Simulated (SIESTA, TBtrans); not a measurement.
# disilanedithiolate between adatoms on two Au(111) faces, 3 x 3 cell: electron transport, part 3 of 3

Aim: how much does the transmission of disilanedithiolate between adatoms on two Au(111) faces, 3 x 3 cell hang on the level of theory, and what does each level cost? The current runs along the third cell vector; the first and last atoms are layers of the leads.

SIESTA 5.4.2 and TBtrans 5.4.2; PBE, numerical atomic orbitals (DZP), PseudoDojo norm-conserving files converted to PSML; other levels are named step by step (the session's first sound run).

So far, conductance (G₀): step 4 (T(E) at 0 V, case PBE, DZP) 0.151. Also open channels of the lead: step 4 7.68.

### Step 5. Self-consistent junction, 0 V, case basis SZP

This step: PBE, numerical atomic orbitals (SZP), PseudoDojo norm-conserving files converted to PSML; periodic run of the junction (SIESTA 5.4.2).

Changed here: basis SZP. A smaller basis is cheaper as a rule and a larger one more complete; the conductance shows what that is worth. The electrode was run again at this level first.

DEV.fdf

```
SystemLabel DEV
NumberOfAtoms 82
NumberOfSpecies 4
%block ChemicalSpeciesLabel
  1 79 Au
  2 16 S
  3 1 H
  4 14 Si
%endblock ChemicalSpeciesLabel
LatticeConstant 1.0 Ang
%block LatticeVectors
  8.845906 0.000000 0.000000
  4.422953 7.660779 0.000000
  0.000000 0.000000 30.100256
%endblock LatticeVectors
AtomicCoordinatesFormat Ang
%block AtomicCoordinatesAndAtomicSpecies
  0.000000 0.000000 1.203775 1
  1.474318 2.553593 1.203775 1
  2.948635 5.107186 1.203775 1
  2.948635 0.000000 1.203775 1
  4.422953 2.553593 1.203775 1
  5.897271 5.107186 1.203775 1
  5.897271 0.000000 1.203775 1
  7.371588 2.553593 1.203775 1
  8.845906 5.107186 1.203775 1
  1.474318 0.851198 3.611326 1
  2.948635 3.404791 3.611326 1
  4.422953 5.958384 3.611326 1
  4.422953 0.851198 3.611326 1
  5.897271 3.404791 3.611326 1
  7.371588 5.958384 3.611326 1
  7.371588 0.851198 3.611326 1
  8.845906 3.404791 3.611326 1
  10.320223 5.958384 3.611326 1
  2.948635 1.702395 6.018877 1
  4.422953 4.255988 6.018877 1
  5.897271 6.809581 6.018877 1
  5.897271 1.702395 6.018877 1
  7.371588 4.255988 6.018877 1
  8.845906 6.809581 6.018877 1
  8.845906 1.702395 6.018877 1
  10.320223 4.255988 6.018877 1
  11.794541 6.809581 6.018877 1
  4.422953 2.553593 8.185672 1
  5.502456 3.329669 10.123403 2
  3.241401 4.313831 11.751067 3
  4.436049 3.459703 11.983930 4
  3.958780 2.089615 12.312797 3
  6.188782 5.685038 13.393779 3
  5.756732 4.291603 13.682552 4
  6.965481 3.446705 13.875436 3
  4.702245 4.305521 15.558345 2
  4.422953 2.553593 17.099483 1
  1.474318 0.851198 19.266279 1
  2.948635 3.404791 19.266279 1
  4.422953 5.958384 19.266279 1
  4.422953 0.851198 19.266279 1
  5.897271 3.404791 19.266279 1
  7.371588 5.958384 19.266279 1
  7.371588 0.851198 19.266279 1
  8.845906 3.404791 19.266279 1
  10.320223 5.958384 19.266279 1
  2.948635 1.702395 21.673829 1
  4.422953 4.255988 21.673829 1
  5.897271 6.809581 21.673829 1
  5.897271 1.702395 21.673829 1
  7.371588 4.255988 21.673829 1
  8.845906 6.809581 21.673829 1
  8.845906 1.702395 21.673829 1
  10.320223 4.255988 21.673829 1
  11.794541 6.809581 21.673829 1
  0.000000 0.000000 24.081380 1
  1.474318 2.553593 24.081380 1
  2.948635 5.107186 24.081380 1
  2.948635 0.000000 24.081380 1
  4.422953 2.553593 24.081380 1
  5.897271 5.107186 24.081380 1
  5.897271 0.000000 24.081380 1
  7.371588 2.553593 24.081380 1
  8.845906 5.107186 24.081380 1
  1.474318 0.851198 26.488930 1
  2.948635 3.404791 26.488930 1
  4.422953 5.958384 26.488930 1
  4.422953 0.851198 26.488930 1
  5.897271 3.404791 26.488930 1
  7.371588 5.958384 26.488930 1
  7.371588 0.851198 26.488930 1
  8.845906 3.404791 26.488930 1
  10.320223 5.958384 26.488930 1
  2.948635 1.702395 28.896481 1
  4.422953 4.255988 28.896481 1
  5.897271 6.809581 28.896481 1
  5.897271 1.702395 28.896481 1
  7.371588 4.255988 28.896481 1
  8.845906 6.809581 28.896481 1
  8.845906 1.702395 28.896481 1
  10.320223 4.255988 28.896481 1
  11.794541 6.809581 28.896481 1
%endblock AtomicCoordinatesAndAtomicSpecies
XC.Functional GGA
XC.Authors PBE
PAO.BasisSize SZP
PAO.EnergyShift 0.01 Ry
PAO.SplitNorm 0.15
Mesh.Cutoff 300 Ry
ElectronicTemperature 300 K
Spin non-polarized
MaxSCFIterations 200
SCF.MustConverge true
SCF.DM.Tolerance 0.0001
SCF.H.Tolerance 0.001 eV
SCF.Mixer.Method Pulay
SCF.Mixer.Weight 0.05
SCF.Mixer.History 10
WriteMullikenPop 1
%block kgrid.MonkhorstPack
  4 0 0 0.0
  0 4 0 0.0
  0 0 2 0.0
%endblock kgrid.MonkhorstPack
%block TS.Elecs
  Left
  Right
%endblock TS.Elecs
%block TS.Elec.Left
  HS ELEC.TSHS
  chemical-potential Left
  semi-inf-direction -A3
  electrode-position 1
  bulk false
  Eta 0.0001 eV
  Out-of-core true
  tbt.Out-of-core false
%endblock TS.Elec.Left
%block TS.Elec.Right
  HS ELEC.TSHS
  chemical-potential Right
  semi-inf-direction +A3
  electrode-position end -1
  bulk false
  Eta 0.0001 eV
  Out-of-core true
  tbt.Out-of-core false
%endblock TS.Elec.Right
%block TS.ChemPots
  Left
  Right
%endblock TS.ChemPots
%block TS.ChemPot.Left
  mu V/2
  contour.eq
    begin
      C-Left
      T-Left
    end
%endblock TS.ChemPot.Left
%block TS.Contour.C-Left
  part circle
  from -130.0 eV + V/2 to -10 kT + V/2
  points 40
  method g-legendre
%endblock TS.Contour.C-Left
%block TS.Contour.T-Left
  part tail
  from prev to inf
  points 10
  method g-fermi
%endblock TS.Contour.T-Left
%block TS.ChemPot.Right
  mu -V/2
  contour.eq
    begin
      C-Right
      T-Right
    end
%endblock TS.ChemPot.Right
%block TS.Contour.C-Right
  part circle
  from -130.0 eV - V/2 to -10 kT - V/2
  points 40
  method g-legendre
%endblock TS.Contour.C-Right
%block TS.Contour.T-Right
  part tail
  from prev to inf
  points 10
  method g-fermi
%endblock TS.Contour.T-Right
TS.Elecs.Neglect.Principal true
TS.Contours.Eq.Pole 2.5 eV
%block TS.Contours.nEq
  neq
%endblock TS.Contours.nEq
%block TS.Contour.nEq.neq
  part line
  from -|V|/2 - 5 kT to |V|/2 + 5 kT
  delta 0.02 eV
  method mid-rule
%endblock TS.Contour.nEq.neq
SaveElectrostaticPotential true
DM.UseSaveDM true
SolutionMethod diagon
TS.HS.Save true
```

On the command line:

```
> OMP_NUM_THREADS=1 mpirun -n 4 siesta DEV.fdf > szp.scf0.out
```

What it wrote:

```text
[...]
initatomlists: Number of atoms, orbitals, and projectors:     82  1014  1942
siesta: k-grid: Number of k-points = 23
Attempting to read DM from file... Failed...
InitMesh: MESH = 80 x 80 x 320 = 2048000
[...]
iscf     Eharris(eV)        E_KS(eV)     FreeEng(eV)     dDmax    Ef(eV) dHmax(eV)
[...]
scf:   25  -299171.757927  -299171.757925  -299171.827402  0.000074 -2.730061  0.002217
   scf:   26  -299171.757921  -299171.757923  -299171.827404  0.000113 -2.730273  0.001250
   scf:   27  -299171.757920  -299171.757922  -299171.827405  0.000030 -2.730316  0.001050
   scf:   28  -299171.757916  -299171.757919  -299171.827406  0.000032 -2.730350  0.000809
[...]
SCF Convergence by DM+H criterion
max |DM_out - DM_in|         :     0.0000321430
max |H_out - H_in|      (eV) :     0.0008089468
SCF cycle converged after 28 iterations
siesta:         Total = -299171.757919
siesta:         Fermi =      -2.730350
dhscf: Vacuum level (max, mean) =    2.614315    2.262889 eV
Job completed
```

Run time: 15 min. Hardware: 4 MPI ranks of Arm Neoverse V1, shared host; peak memory 1.4 GiB.

This step gave:

| Property | Result |
| --- | --- |
| free energy | -299171.8274 eV |
| Fermi energy | -2.730 eV |
| orbitals | 1014 |

The largest force on an atom between the electrode layers is 1.4 eV/Å, so this geometry lies well off its minimum at this level.

### Step 6. Transmission at zero bias, case basis SZP

This step: PBE, numerical atomic orbitals (SZP), PseudoDojo norm-conserving files converted to PSML; Hamiltonian of the periodic cell between leads' self-energies (TBtrans 5.4.2).

TBT.fdf

```
TS.Voltage 0 eV
TBT.HS DEV.TSHS
%block TBT.k
  4 0 0 0.0
  0 4 0 0.0
  0 0 1 0.0
%endblock TBT.k
%block TBT.Contour.line
  from -1.02 eV to 1.02 eV
  delta 0.04 eV
  method mid-rule
%endblock TBT.Contour.line
TBT.T.Bulk true
TBT.DOS.Gf true
TBT.T.Eig 3
TBT.Elecs.Eta 0.0001 eV
%include DEV.fdf
```

On the command line:

```
> OMP_NUM_THREADS=1 mpirun -n 4 tbtrans TBT.fdf > szp.tbt0.out
```

What it wrote:

```text
[set-up: chosen lines alone; mixer, timer, moment and ruler lines and repeats of a warning are left out throughout]
                           *  WELCOME TO TBtrans  *
reinit: Reading from file TBT.fdf
reinit: System Label: DEV
tbt: Number of transport k-points = 10
tbt: Electronic temperature (reference)             =  300.0000 K
tbt: No applied bias
tbt:           >> Electrodes <<
tbt: >> Left
tbt:   Chemical shift                               =    0.000000 eV
tbt:   Electronic temperature                       =  300.000000 K
[...]
tbt:   Electronic temperature                       =  300.000000 K
tbt:   Electrode self-energy imaginary Eta          =  0.1000E-03 eV
ts:              >> TBtrans contour <<
 Left principal cell is perfect!
 Right principal cell is perfect!
Region (28): [A]-device
  [ 28 -- 55 ]
  [ 1 -- 27 ]
  [ 28 -- 31 ]
  [ 56 -- 82 ]
  [ 38 -- 55 ]
Region (3): [TRI] device region
tbt: [memory] sum of electrode and sparse: 27.973 MB
tbt: Estimated file size of DEV.TBT.nc: 1.996 MB
[...]
Currents (ensure entire Fermi function window):
Left -> Right, V [V] / I [A]:  0.00000     V /  0.00000     A
Left -> Right, V [V] / P [W]:  0.00000     V /  0.00000     W
```

Wall time 9.6 min (4 MPI ranks); peak memory 0.4 GiB.

Numbers from this step:

| Quantity | Value |
| --- | --- |
| transmission at the Fermi level | 0.1130 |
| conductance | 0.1137 G₀ |
| thermopower | 39.72 μV/K |

One spin. The transmission by energy, zero at the Fermi level:

| energy (eV) | transmission |
| --- | --- |
| -1.000 | 0.413 |
| -0.960 | 0.435 |
| -0.880 | 0.379 |
| -0.840 | 0.331 |
| -0.800 | 0.290 |
| -0.720 | 0.247 |
| -0.680 | 0.246 |
| -0.640 | 0.264 |
| -0.560 | 0.376 |
| -0.520 | 0.498 |
| -0.440 | 0.912 |
| -0.400 | 0.994 |
| -0.360 | 0.905 |
| -0.280 | 0.466 |
| -0.240 | 0.323 |
| -0.200 | 0.241 |
| -0.120 | 0.175 |
| -0.080 | 0.162 |
| -0.040 | 0.146 |
| 0.000 | 0.113 |
| 0.040 | 0.0831 |
| 0.080 | 0.0666 |
| 0.120 | 0.0564 |
| 0.200 | 0.0470 |
| 0.240 | 0.0497 |
| 0.280 | 0.0588 |
| 0.360 | 0.122 |
| 0.400 | 0.140 |
| 0.440 | 0.0933 |
| 0.520 | 0.0308 |
| 0.560 | 0.0240 |
| 0.640 | 0.0196 |
| 0.680 | 0.0188 |
| 0.720 | 0.0183 |
| 0.800 | 0.0177 |
| 0.840 | 0.0176 |
| 0.880 | 0.0176 |
| 0.960 | 0.0179 |
| 1.000 | 0.0181 |

The conductance is 0.114 G0, 25 % under that of the case PBE, DZP. The largest eigenchannels at the Fermi level pass 0.11 and 0.0018 (means over the transverse mesh). The thermopower is positive, since T(E) falls through the Fermi level. By hand: Mott's formula S = −(π²k²T/3e) d ln T/dE has the factor 7.33 µV/K × eV at 300 K; T(−0.05 eV) = 0.1502 and T(+0.05 eV) = 0.07897 give a slope of -6.43 per eV and S ≈ 47.1 µV/K, against 39.7 from the full integral.

### Step 7. Levels compared

This step: transmission of one junction over levels of basis, functional and code, with cost (SIESTA post-processed).

The levels are set side by side. They share one geometry, unless a row names other leads, so they differ by the settings that each row names.

Times from shared hosts. Ladder, by row:

| level | program | T at E_F, sum over listed spins | conductance (G0) | r.m.s. of T(E) from the first row | core-minutes, all zero-bias steps |
| --- | --- | --- | --- | --- | --- |
| PBE, DZP | TBtrans | 0.1482 | 0.1511 | 0 | 295.8 |
| basis SZP | TBtrans | 0.113 | 0.1137 | 0.1114 | 105 |

1e-10 stands for smaller values and for energies where a level's lead has no channel. Transmission against energy, zero at the Fermi level:

| energy (eV) | PBE, DZP | basis SZP |
| --- | --- | --- |
| -1.000 | 0.452 | 0.413 |
| -0.920 | 0.442 | 0.419 |
| -0.800 | 0.297 | 0.290 |
| -0.720 | 0.238 | 0.247 |
| -0.600 | 0.240 | 0.304 |
| -0.520 | 0.329 | 0.498 |
| -0.440 | 0.583 | 0.912 |
| -0.320 | 0.976 | 0.687 |
| -0.240 | 0.599 | 0.323 |
| -0.160 | 0.323 | 0.197 |
| -0.040 | 0.194 | 0.146 |
| 0.000 | 0.148 | 0.113 |
| 0.040 | 0.109 | 0.0831 |
| 0.160 | 0.0632 | 0.0472 |
| 0.240 | 0.0480 | 0.0497 |
| 0.320 | 0.0610 | 0.0816 |
| 0.400 | 0.157 | 0.140 |
| 0.440 | 0.142 | 0.0933 |
| 0.520 | 0.0352 | 0.0308 |
| 0.600 | 0.0221 | 0.0211 |
| 0.720 | 0.0184 | 0.0183 |
| 0.800 | 0.0175 | 0.0177 |
| 0.920 | 0.0168 | 0.0177 |
| 1.000 | 0.0168 | 0.0181 |

### Step 8. What came out

| Item | Value |
| --- | --- |
| conductance, PBE, DZP | 0.151 G₀ |
| conductance, basis SZP | 0.114 G₀ |

The conductance is 0.151 G0 by PBE, DZP and spans 0.114 (basis SZP) to 0.151 G0 (PBE, DZP) over the 2 levels of the ladder counted here; side tests aren't counted. So the choice matters moderately. Among rungs that give a conductance the cost spans 105 to 296 core-minutes on shared hosts, where costs within about 30 % count as alike and the number of cycles enters too; no other level comes within 10 % of the conductance by PBE, DZP. The geometry stands as built, unrelaxed; at zero bias the first case bears forces up to 1.2 eV/Å on atoms away from the electrode layers. The lower face lies in the electrode layer itself, so the junction's own Hamiltonian is kept there and the leads enter by their self-energies alone. The transverse mesh and the energy step were not refined, so the conductance is not shown to be converged. Spin-orbit coupling is left out. Of the session's 7 records, 1 is not shown: repeated electrode runs and relaxations, cycles of the same form as earlier ones, some side tests of settings, or summaries that rest on unsound runs.

[Logs are printed without paths, hosts, clocks, repeated set-up lines and the standing remarks that a program may print on its own settings, such as how far it seeks lower states.]

[Hosts, paths, dates, database ids (printed as entryN), source tags and the programs' standing remarks are cut or masked in the printed files.]

[The hand estimate by Mott's formula is printed only where it lies within 25 % of the full integral.]
